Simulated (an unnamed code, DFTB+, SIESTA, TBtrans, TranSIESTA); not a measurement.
# thiophenedithiolate between two C chains: electron transport, part 5 of 7

Which level of theory is enough for the transmission of thiophenedithiolate between two C chains? The current runs along the third cell vector; the first and last atoms are layers of the leads.

SIESTA 5.4.2, TranSIESTA 5.4.2, TBtrans 5.4.2, the unnamed code and DFTB+ 25.1 with libNEGF; PBE, numerical atomic orbitals (DZP), PseudoDojo norm-conserving files converted to PSML; other levels are named step by step (the session's first sound run).

So far. Step 7 (Transmission and current under bias, case PBE, DZP …): The current is 8.66 μA for both spins, so I/V is 0.373 G0. TBtrans prints one spin, half of that. By hand: Landauer's sum over the window from -0.15 to 0.15 eV: T at five even points is 0.455, 0.410, 0.369, 0.333, 0.300, Simpson's rule gives a mean of 0.372, and I ≈ 77.48 µS × 0.372 × 0.3 V = 8.64 μA, with sharp Fermi edges.

### 9. Transmission and current under bias, case PBE, DZP, bias 0.6 V

This step: PBE, numerical atomic orbitals (DZP), PseudoDojo norm-conserving files converted to PSML; open system by non-equilibrium Green functions (TBtrans 5.4.2).

TBT.fdf

```
TS.Voltage 0.6 eV
%block TBT.k
  1 0 0 0.0
  0 1 0 0.0
  0 0 1 0.0
%endblock TBT.k
%block TBT.Contour.line
  from -2.0125 eV to 2.0125 eV
  delta 0.025 eV
  method mid-rule
%endblock TBT.Contour.line
TBT.T.Bulk true
TBT.DOS.Gf true
TBT.T.Eig 3
TBT.Elecs.Eta 0.0001 eV
TBT.DOS.A true
TBT.Current.Orb true
%include DEV.fdf
```

On the command line:

```
> OMP_NUM_THREADS=1 mpirun -n 2 tbtrans TBT.fdf > dzp.tbt0.6.out
```

The program printed:

```text
[set-up: chosen lines alone; mixer, timer, moment and ruler lines and repeats of a warning are left out throughout]
                           *  WELCOME TO TBtrans  *
reinit: Reading from file TBT.fdf
reinit: System Label: DEV
tbt: Number of transport k-points = 1
tbt: Electronic temperature (reference)             =  300.0000 K
tbt: Voltage                                        =    0.6000 Volts
tbt:           >> Electrodes <<
tbt: >> Left
tbt:   Chemical shift                               =    0.300000 eV
tbt:   Electronic temperature                       =  300.000000 K
[...]
tbt:   Electronic temperature                       =  300.000000 K
tbt:   Electrode self-energy imaginary Eta          =  0.1000E-03 eV
ts:              >> TBtrans contour <<
 Left principal cell is perfect!
 Right principal cell is perfect!
Region (13): [A]-device
  [ 7 -- 19 ]
  [ 1 -- 6 ]
  [ 7 -- 13 ]
  [ 20 -- 25 ]
  [ 13 -- 19 ]
Region (3): [TRI] device region
tbt: Estimated file size of DEV.TBT.nc: 11.203 MB
[...]
Currents (ensure entire Fermi function window):
Left -> Right, V [V] / I [A]: 0.600000     V / 0.870432E-05 A
Left -> Right, V [V] / P [W]: 0.600000     V / -.299026E-05 W
```

One spin; bias 0.6 V. The transmission by energy, zero at the mean Fermi level:

energy (eV), transmission and a bar from the least value:
```
   -2.000       1.08 ##############################
   -1.900       1.06 ##############################
   -1.800       1.05 #############################
   -1.700       1.05 #############################
   -1.600       1.04 #############################
   -1.500       1.04 #############################
   -1.400       1.03 #############################
   -1.300       1.03 #############################
   -1.200       1.02 ############################
   -1.100       1.01 ############################
   -1.000       0.98 ###########################
   -0.900       0.95 ##########################
   -0.800       0.90 #########################
   -0.700       0.84 #######################
   -0.600       0.77 #####################
   -0.500       0.70 ##################
   -0.400       0.62 ################
   -0.300       0.55 #############
   -0.200       0.48 ###########
   -0.100       0.42 #########
    0.000       0.36 ########
    0.100       0.32 ######
    0.200       0.28 #####
    0.300       0.24 ####
    0.400       0.22 ###
    0.500       0.19 ##
    0.600       0.17 ##
    0.700       0.16 #
    0.800       0.15 #
    0.900       0.14 #
    1.000       0.13 
    1.100       0.12 
    1.200       0.12 
    1.300       0.12 
    1.400       0.12 
    1.500       0.12 
    1.600       0.12 
    1.700       0.13 
    1.800       0.13 #
    1.900       0.15 #
    2.000       0.16 #
```

The current is 17.4 μA for both spins, so I/V is 0.374 G0. TBtrans prints one spin, half of that. By hand: Landauer's sum over the window from -0.3 to 0.3 eV: T at five even points is 0.548, 0.447, 0.362, 0.295, 0.243, Simpson's rule gives a mean of 0.374, and I ≈ 77.48 µS × 0.374 × 0.6 V = 17.4 μA, with sharp Fermi edges.

### 10. The open system under bias, bias 0.9 V

This step: PBE, numerical atomic orbitals (DZP), PseudoDojo norm-conserving files converted to PSML; open system by non-equilibrium Green functions (TranSIESTA 5.4.2).

The bias moves on to 0.9 V from the last converged density.

DEV.fdf

```
SystemLabel DEV
NumberOfAtoms 25
NumberOfSpecies 3
%block ChemicalSpeciesLabel
  1 6 C
  2 16 S
  3 1 H
%endblock ChemicalSpeciesLabel
LatticeConstant 1.0 Ang
%block LatticeVectors
  14.745521 0.000000 0.000000
  0.000000 9.000000 0.000000
  0.000000 0.000000 26.760853
%endblock LatticeVectors
AtomicCoordinatesFormat Ang
%block AtomicCoordinatesAndAtomicSpecies
  7.372760 4.500000 0.640000 1
  7.372760 4.500000 1.920000 1
  7.372760 4.500000 3.200000 1
  7.372760 4.500000 4.480000 1
  7.372760 4.500000 5.760000 1
  7.372760 4.500000 7.040000 1
  7.372760 4.500000 8.320000 1
  7.372760 4.500000 9.600000 1
  8.901870 4.500001 10.451072 2
  11.495519 4.499997 12.056168 3
  9.323387 4.500001 12.151021 1
  10.600326 4.500001 12.666577 1
  8.139095 4.499997 13.380428 2
  10.600328 4.499999 14.094275 1
  9.323388 4.499999 14.609833 1
  11.495521 4.499998 14.704684 3
  8.901871 4.499996 16.309783 2
  7.372760 4.500000 17.160853 1
  7.372760 4.500000 18.440853 1
  7.372760 4.500000 19.720853 1
  7.372760 4.500000 21.000853 1
  7.372760 4.500000 22.280853 1
  7.372760 4.500000 23.560853 1
  7.372760 4.500000 24.840853 1
  7.372760 4.500000 26.120853 1
%endblock AtomicCoordinatesAndAtomicSpecies
XC.Functional GGA
XC.Authors PBE
PAO.BasisSize DZP
PAO.EnergyShift 0.01 Ry
PAO.SplitNorm 0.15
Mesh.Cutoff 250 Ry
ElectronicTemperature 300 K
Spin non-polarized
MaxSCFIterations 120
SCF.MustConverge true
SCF.DM.Tolerance 0.002
SCF.H.Tolerance 0.03 eV
TS.SCF.DM.Tolerance 0.0001
TS.SCF.H.Tolerance 3.675e-04 Ry
SCF.Mixer.Method Pulay
SCF.Mixer.Weight 0.1
SCF.Mixer.History 4
WriteMullikenPop 1
%block kgrid.MonkhorstPack
  1 0 0 0.0
  0 1 0 0.0
  0 0 6 0.0
%endblock kgrid.MonkhorstPack
%block TS.Elecs
  Left
  Right
%endblock TS.Elecs
%block TS.Elec.Left
  HS ELEC.TSHS
  DM-init bulk
  chemical-potential Left
  semi-inf-direction -A3
  electrode-position 1
  bulk true
  Eta 0.0001 eV
  Out-of-core true
  tbt.Out-of-core false
%endblock TS.Elec.Left
%block TS.Elec.Right
  HS ELEC.TSHS
  DM-init bulk
  chemical-potential Right
  semi-inf-direction +A3
  electrode-position end -1
  bulk true
  Eta 0.0001 eV
  Out-of-core true
  tbt.Out-of-core false
%endblock TS.Elec.Right
%block TS.ChemPots
  Left
  Right
%endblock TS.ChemPots
%block TS.ChemPot.Left
  mu V/2
  contour.eq
    begin
      C-Left
      T-Left
    end
%endblock TS.ChemPot.Left
%block TS.Contour.C-Left
  part circle
  from -40.0 eV + V/2 to -10 kT + V/2
  points 25
  method g-legendre
%endblock TS.Contour.C-Left
%block TS.Contour.T-Left
  part tail
  from prev to inf
  points 10
  method g-fermi
%endblock TS.Contour.T-Left
%block TS.ChemPot.Right
  mu -V/2
  contour.eq
    begin
      C-Right
      T-Right
    end
%endblock TS.ChemPot.Right
%block TS.Contour.C-Right
  part circle
  from -40.0 eV - V/2 to -10 kT - V/2
  points 25
  method g-legendre
%endblock TS.Contour.C-Right
%block TS.Contour.T-Right
  part tail
  from prev to inf
  points 10
  method g-fermi
%endblock TS.Contour.T-Right
TS.Elecs.Neglect.Principal true
TS.Contours.Eq.Pole 2.5 eV
%block TS.Contours.nEq
  neq
%endblock TS.Contours.nEq
%block TS.Contour.nEq.neq
  part line
  from -|V|/2 - 5 kT to |V|/2 + 5 kT
  delta 0.02 eV
  method mid-rule
%endblock TS.Contour.nEq.neq
SaveElectrostaticPotential true
DM.UseSaveDM true
SolutionMethod transiesta
TS.Voltage 0.9 eV
TS.SCF.dQ.Converge false
TS.Contours.nEq.Eta 0.005 eV
```

On the command line:

```
> OMP_NUM_THREADS=1 mpirun -n 2 siesta DEV.fdf > dzp.scf0.9.out
```

The program printed:

```text
[...]
initatomlists: Number of atoms, orbitals, and projectors:     25   309   224
siesta: k-grid: Number of k-points = 4
ts: Voltage                                         =    0.9000 Volts
Attempting to read DM, EDM from TSDE file... Succeeded...
InitMesh: MESH = 144 x 90 x 256 = 3317760
[...]
iscf     Eharris(eV)        E_KS(eV)     FreeEng(eV)     dDmax    Ef(eV) dHmax(eV)
[...]
ts-scf:    7    -5406.228261    -5406.352730    -5406.352730  0.003226 -4.625225  0.009463
ts-q:    50.347    22.365     1.626    22.365     1.622 -0.406E-01
[...]
ts-q:    50.347    22.365     1.626    22.365     1.622 -0.409E-01
ts-scf:   10    -5406.344866    -5406.345144    -5406.345144  0.000070 -4.625225  0.001714
[...]
SCF Convergence by DM+H criterion
max |DM_out - DM_in|         :     0.0000702343
max |H_out - H_in|      (eV) :     0.0017137357
     Q(TS) - Q(dev)          :    -0.0409437784
SCF cycle converged after 10 iterations
Total charge                  [Q]  :     99.95906
Excess charge                [dQ]  : -4.09438E-02
siesta:         Total =   -4178.064011
siesta:         Fermi =      -4.625225
dhscf: Vacuum level (max, mean) =    0.395066   -0.177392 eV
Job completed
```

Electrostatic, mean over the points within 1.5 Å of the atoms' projections. Potential energy less that at 0 V, bias 0.9 V against z:

| z (Å) | potential energy less that at 0 V, bias 0.9 V (eV) |
| --- | --- |
| 0.0 | 0.450 |
| 0.5 | 0.441 |
| 1.0 | 0.431 |
| 1.5 | 0.422 |
| 2.0 | 0.413 |
| 2.5 | 0.404 |
| 3.0 | 0.395 |
| 3.5 | 0.387 |
| 4.0 | 0.379 |
| 4.5 | 0.372 |
| 5.0 | 0.367 |
| 5.5 | 0.363 |
| 6.0 | 0.362 |
| 6.5 | 0.363 |
| 7.0 | 0.364 |
| 7.5 | 0.353 |
| 8.0 | 0.326 |
| 8.5 | 0.299 |
| 9.0 | 0.283 |
| 9.5 | 0.266 |
| 10.0 | 0.251 |
| 10.5 | 0.236 |
| 11.0 | 0.183 |
| 11.5 | 0.114 |
| 12.0 | 0.0494 |
| 12.5 | 0.0147 |
| 13.0 | -0.00647 |
| 13.5 | -0.0350 |
| 14.0 | -0.0638 |
| 14.5 | -0.0858 |
| 15.0 | -0.130 |
| 15.5 | -0.189 |
| 16.0 | -0.250 |
| 16.5 | -0.281 |
| 17.0 | -0.286 |
| 17.5 | -0.297 |
| 18.0 | -0.312 |
| 18.5 | -0.331 |
| 19.0 | -0.355 |
| 19.5 | -0.371 |
| 20.0 | -0.373 |
| 20.5 | -0.371 |
| 21.0 | -0.370 |
| 21.5 | -0.372 |
| 22.0 | -0.376 |
| 22.5 | -0.382 |
| 23.0 | -0.389 |
| 23.5 | -0.396 |
| 24.0 | -0.404 |
| 24.5 | -0.413 |
| 25.0 | -0.421 |
| 25.5 | -0.430 |
| 26.0 | -0.440 |
| 26.5 | -0.449 |

The open region is not held to a fixed charge; it ends 0.041 electron under neutrality, which can shift levels.

### 11. Transmission and current under bias, case PBE, DZP, bias 0.9 V

This step: PBE, numerical atomic orbitals (DZP), PseudoDojo norm-conserving files converted to PSML; open system by non-equilibrium Green functions (TBtrans 5.4.2).

Changes to TBT.fdf since step 9:

```diff
@@ -1,2 +1,2 @@
-TS.Voltage 0.6 eV
+TS.Voltage 0.9 eV
 %block TBT.k
```

On the command line:

```
> OMP_NUM_THREADS=1 mpirun -n 2 tbtrans TBT.fdf > dzp.tbt0.9.out
```

The program printed:

```text
[set-up: chosen lines alone; mixer, timer, moment and ruler lines and repeats of a warning are left out throughout]
                           *  WELCOME TO TBtrans  *
reinit: Reading from file TBT.fdf
reinit: System Label: DEV
tbt: Number of transport k-points = 1
tbt: Electronic temperature (reference)             =  300.0000 K
tbt: Voltage                                        =    0.9000 Volts
tbt:           >> Electrodes <<
tbt: >> Left
tbt:   Chemical shift                               =    0.450000 eV
tbt:   Electronic temperature                       =  300.000000 K
[...]
tbt:   Electronic temperature                       =  300.000000 K
tbt:   Electrode self-energy imaginary Eta          =  0.1000E-03 eV
ts:              >> TBtrans contour <<
 Left principal cell is perfect!
 Right principal cell is perfect!
Region (13): [A]-device
  [ 7 -- 19 ]
  [ 1 -- 6 ]
  [ 7 -- 13 ]
  [ 20 -- 25 ]
  [ 13 -- 19 ]
Region (3): [TRI] device region
tbt: Estimated file size of DEV.TBT.nc: 11.203 MB
[...]
Currents (ensure entire Fermi function window):
Left -> Right, V [V] / I [A]: 0.900000     V / 0.131453E-04 A
Left -> Right, V [V] / P [W]: 0.900000     V / -.710846E-05 W
```

One spin; bias 0.9 V. Transmission against energy, zero at the mean Fermi level:

energy (eV), transmission and a bar from the least value:
```
   -2.000       1.07 ##############################
   -1.900       1.06 ##############################
   -1.800       1.05 #############################
   -1.700       1.04 #############################
   -1.600       1.03 #############################
   -1.500       1.03 #############################
   -1.400       1.03 #############################
   -1.300       1.02 ############################
   -1.200       1.01 ############################
   -1.100       1.00 ############################
   -1.000       0.97 ###########################
   -0.900       0.94 ##########################
   -0.800       0.89 ########################
   -0.700       0.83 ######################
   -0.600       0.76 ####################
   -0.500       0.68 ##################
   -0.400       0.60 ###############
   -0.300       0.53 #############
   -0.200       0.46 ###########
   -0.100       0.40 #########
    0.000       0.35 #######
    0.100       0.31 ######
    0.200       0.27 #####
    0.300       0.24 ####
    0.400       0.21 ###
    0.500       0.19 ##
    0.600       0.17 ##
    0.700       0.16 #
    0.800       0.14 #
    0.900       0.14 #
    1.000       0.13 
    1.100       0.12 
    1.200       0.12 
    1.300       0.12 
    1.400       0.12 
    1.500       0.12 
    1.600       0.12 
    1.700       0.13 
    1.800       0.14 #
    1.900       0.15 #
    2.000       0.16 #
```

The current is 26.3 μA for both spins, so I/V is 0.377 G0. TBtrans prints one spin, half of that.

### 12. Current against voltage, case PBE, DZP

This step: PBE, numerical atomic orbitals (DZP), PseudoDojo norm-conserving files converted to PSML; open system by non-equilibrium Green functions (SIESTA post-processed).

The currents of all voltages are gathered, beside the estimate that a fixed zero-bias T(E) would give.

The current through one cell, both spins by bias:

| bias (V) | self-consistent (μA) | from the zero-bias transmission (μA) |
| --- | --- | --- |
| 0.000 | 0 | 0 |
| 0.300 | 8.66 | 8.72 |
| 0.600 | 17.4 | 17.8 |
| 0.900 | 26.3 | 27.7 |

### 13. Self-consistent junction, 0 V, case basis SZ

This step: PBE, numerical atomic orbitals (SZ), PseudoDojo norm-conserving files converted to PSML; open system by non-equilibrium Green functions (TranSIESTA 5.4.2).

Changed here: basis SZ. A smaller basis is cheaper as a rule and a larger one more complete; the conductance shows what that is worth. The electrode was run again at this level first.

Changes to DEV.fdf since step 10:

```diff
@@ -44,3 +44,3 @@
 XC.Authors PBE
-PAO.BasisSize DZP
+PAO.BasisSize SZ
 PAO.EnergyShift 0.01 Ry
@@ -50,3 +50,3 @@
 Spin non-polarized
-MaxSCFIterations 120
+MaxSCFIterations 200
 SCF.MustConverge true
@@ -55,6 +55,6 @@
 TS.SCF.DM.Tolerance 0.0001
-TS.SCF.H.Tolerance 3.675e-04 Ry
+TS.SCF.H.Tolerance 2.205e-04 Ry
 SCF.Mixer.Method Pulay
 SCF.Mixer.Weight 0.1
-SCF.Mixer.History 4
+SCF.Mixer.History 10
 WriteMullikenPop 1
@@ -149,3 +149,3 @@
 SolutionMethod transiesta
-TS.Voltage 0.9 eV
+TS.Voltage 0 eV
 TS.SCF.dQ.Converge false
```

On the command line:

```
> OMP_NUM_THREADS=1 mpirun -n 2 siesta DEV.fdf > szp.scf0.out
```

The program printed:

```text
[...]
initatomlists: Number of atoms, orbitals, and projectors:     25    94   224
siesta: k-grid: Number of k-points = 4
ts: Voltage                                         =    0.0000 Volts
Attempting to read DM, EDM from TSDE file... Failed...
Attempting to read DM from file... Failed...
InitMesh: MESH = 144 x 90 x 256 = 3317760
[...]
iscf     Eharris(eV)        E_KS(eV)     FreeEng(eV)     dDmax    Ef(eV) dHmax(eV)
[...]
ts-scf:    9    -5241.882020    -5241.932980    -5241.932980  0.001255 -7.559052  0.012309
[...]
ts-q:    50.498    22.639     1.300    22.639     1.300 -0.264E+00
ts-scf:   12    -5241.920803    -5241.919150    -5241.919150  0.000083 -7.559052  0.001795
[...]
SCF Convergence by DM+H criterion
max |DM_out - DM_in|         :     0.0000827467
max |H_out - H_in|      (eV) :     0.0017946774
     Q(TS) - Q(dev)          :    -0.2642643391
SCF cycle converged after 12 iterations
Total charge                  [Q]  :     99.73574
Excess charge                [dQ]  : -2.64264E-01
siesta:         Total =   -4134.049003
siesta:         Fermi =      -7.559052
dhscf: Vacuum level (max, mean) =    0.067011   -0.315034 eV
Job completed
```

This step gave:

```
orbitals                         : 94
excess charge of the open region : -0.264 e
```

The open region is not held to a fixed charge; it ends 0.26 electron under neutrality, which is much: levels can be shifted. The largest force on an atom between the electrode layers and over 3 Å from them is 7.5 eV/Å, so this geometry lies far from its minimum at this level.

### 14. Transmission at zero bias, case basis SZ

This step: PBE, numerical atomic orbitals (SZ), PseudoDojo norm-conserving files converted to PSML; open system by non-equilibrium Green functions (TBtrans 5.4.2).

Changes to TBT.fdf since step 11:

```diff
@@ -1,2 +1,2 @@
-TS.Voltage 0.9 eV
+TS.Voltage 0 eV
 %block TBT.k
```

On the command line:

```
> OMP_NUM_THREADS=1 mpirun -n 2 tbtrans TBT.fdf > szp.tbt0.out
```

The program printed:

```text
[set-up: chosen lines alone; mixer, timer, moment and ruler lines and repeats of a warning are left out throughout]
                           *  WELCOME TO TBtrans  *
reinit: Reading from file TBT.fdf
reinit: System Label: DEV
tbt: Number of transport k-points = 1
tbt: Electronic temperature (reference)             =  300.0000 K
tbt: No applied bias
tbt:           >> Electrodes <<
tbt: >> Left
tbt:   Chemical shift                               =    0.000000 eV
tbt:   Electronic temperature                       =  300.000000 K
[...]
tbt:   Electronic temperature                       =  300.000000 K
tbt:   Electrode self-energy imaginary Eta          =  0.1000E-03 eV
ts:              >> TBtrans contour <<
 Left principal cell is perfect!
 Right principal cell is perfect!
Region (13): [A]-device
  [ 7 -- 19 ]
  [ 1 -- 6 ]
  [ 7 -- 13 ]
  [ 20 -- 25 ]
  [ 13 -- 19 ]
Region (3): [TRI] device region
tbt: Estimated file size of DEV.TBT.nc: 1.132 MB
[...]
Currents (ensure entire Fermi function window):
Left -> Right, V [V] / I [A]:  0.00000     V /  0.00000     A
Left -> Right, V [V] / P [W]:  0.00000     V /  0.00000     W
```

One spin. Table of transmission by energy, zero at the Fermi level:

| energy (eV) | transmission |
| --- | --- |
| -2.000 | 1.08 |
| -1.800 | 1.08 |
| -1.600 | 1.07 |
| -1.400 | 1.06 |
| -1.200 | 1.03 |
| -1.000 | 0.957 |
| -0.800 | 0.834 |
| -0.600 | 0.678 |
| -0.400 | 0.520 |
| -0.200 | 0.385 |
| 0.000 | 0.283 |
| 0.200 | 0.209 |
| 0.400 | 0.158 |
| 0.600 | 0.122 |
| 0.800 | 0.0980 |
| 1.000 | 0.0822 |
| 1.200 | 0.0724 |
| 1.400 | 0.0670 |
| 1.600 | 0.0654 |
| 1.800 | 0.0672 |
| 2.000 | 0.0729 |

The conductance is 0.284 G0, 24 % under that of the case PBE, DZP. The largest eigenchannels at the Fermi level pass 0.27 and 0.0100. The thermopower is positive, since T(E) falls through the Fermi level.

[end of part 5 of 7]

[Logs are printed without paths, hosts, clocks, repeated set-up lines and the standing remarks that a program may print on its own settings, such as how far it seeks lower states.]

[Hosts, paths, dates, database ids (printed as entryN), source tags and the programs' standing remarks are cut or masked in the printed files.]

[The hand estimate by Mott's formula is printed only where it lies within 25 % of the full integral.]
